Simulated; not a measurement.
Entries from a set of simulations; values are calculated unless marked as measured.

```json
{"subject": "3-layer Hf2CO2 MXene (AA) in a perpendicular field", "lattice_ang": [[3.3231, -0.0, -0.0], [-1.6616, 2.8779, -0.0], [0.0, 0.0, 34.6786]], "atoms": [["O", 0.3333, 0.6667, 0.2595], ["Hf", 0.6667, 0.3333, 0.2857], ["C", 0.0, 0.0, 0.3251], ["Hf", 0.3333, 0.6667, 0.3646], ["O", 0.6667, 0.3333, 0.3892], ["O", 0.3333, 0.6667, 0.436], ["Hf", 0.6667, 0.3333, 0.4606], ["C", 1.0, 1.0, 0.5], ["Hf", 0.3333, 0.6667, 0.5394], ["O", 0.6667, 0.3333, 0.564], ["O", 0.3333, 0.6667, 0.6108], ["Hf", 0.6667, 0.3333, 0.6354], ["C", 1.0, 1.0, 0.6749], ["Hf", 0.3333, 0.6667, 0.7143], ["O", 0.6667, 0.3333, 0.7405]], "method": "plane-wave DFT, PBE-D3(BJ), built-in PAW (set soft_1); PAW set soft_1 (and 1 further level or step)", "program": "unnamed code", "settings_of_one_run": "cutoff 420 eV, 18×18×1 k-mesh, Fermi-Dirac occupations, smearing width 0.02585 eV, 3 layers, stack 3-layer Hf2CO2 MXene (AA), PAW set soft 1", "cost": "6 runs, 21 min in all on 4 threads of Intel Xeon Platinum 8488C (Sapphire Rapids), shared host (the runs of this entry)", "notes": "The program’s warnings: xc potential rough in thin density. Semilocal functionals give gaps that are too small, and excitons are not included. Spin-orbit coupling is left out, which matters for the bands of elements this heavy. The MXene’s terminations sit over the metal atoms of its far layer; the site over carbon or nitrogen, which some compounds prefer, was not run.", "results": {"gap_without_field": "0.730 eV", "ionisation_energy_upper_face": "5.28 eV", "electron_affinity_upper_face": "4.55 eV", "equivalent_conductor_thickness_atoms_held": "16.0 Å"}}
```

[Logs are printed without paths, hosts, clocks, repeated set-up lines and the standing remarks that a program may print on its own settings, such as how far it seeks lower states.]

[Hosts, paths, dates, database ids (printed as entryN), source tags and the programs' standing remarks are cut or masked in the printed files.]

[Maps of the electrostatic potential energy from the program leave out the sawtooth potential of an applied field or a dipole correction, so their vacuum need not be flat; planar profiles and work functions include it.]
